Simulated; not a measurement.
### 6-layer 1T-CaBr2 (AA) in a perpendicular field

The cell holds 18 atoms: 12 Br and 6 Ca. Its edges and angles: a = 4.214 Å, b = 4.214 Å, c = 52.389 Å, α = 90.0°, β = 90.0°, γ = 120.0°. Regions: layer 1: 1T-CaBr2, 3 atoms (2 Br and 1 Ca); layer 2: 1T-CaBr2, 3 atoms (2 Br and 1 Ca); layer 3: 1T-CaBr2, 3 atoms (2 Br and 1 Ca); layer 4: 1T-CaBr2, 3 atoms (2 Br and 1 Ca); layer 5: 1T-CaBr2, 3 atoms (2 Br and 1 Ca); layer 6: 1T-CaBr2, 3 atoms (2 Br and 1 Ca). Vacuum lies along c.

```
method                                     : plane-wave DFT, PBE-D3(BJ), built-in PAW (and 1 further level or step)
program                                    : unnamed code
settings of one run                        : cutoff 420 eV, 12×12×1 k-mesh, Fermi-Dirac occupations, smearing width 0.02585 eV, 6 layers, stack 6-layer 1T-CaBr2 (AA), PAW set soft 2
cost                                       : 6 runs, 21 min in all on 4 threads of Arm Neoverse V1, shared host (the runs of this entry)
notes                                      : The program’s warnings: xc potential rough in thin density. Semilocal functionals give gaps that are too small, and excitons are not included. Spin-orbit coupling is left out.
gap without field                          : 4.47 eV
ionisation energy, upper face              : 7.23 eV
electron affinity, upper face              : 2.76 eV
equivalent conductor thickness, atoms held : 25.1 Å
```

The induced dipole equals that of a perfect conductor 25.11 Å thick, while the outer atoms lie 34.39 Å apart; an out-of-plane ε follows only once a thickness t is chosen, by 1 − 1/ε = 25.11 Å / t. The gap goes from 4.47 eV to 1.81 eV at 0.3 V/Å. In a field the lowest empty level of a wide-gap layer can be a state in the vacuum, whose place depends on the cell.

[Logs are printed without paths, hosts, clocks, repeated set-up lines and the standing remarks that a program may print on its own settings, such as how far it seeks lower states.]

[Hosts, paths, dates, database ids (printed as entryN), source tags and the programs' standing remarks are cut or masked in the printed files.]

[Maps of the electrostatic potential energy from the program leave out the sawtooth potential of an applied field or a dipole correction, so their vacuum need not be flat; planar profiles and work functions include it.]
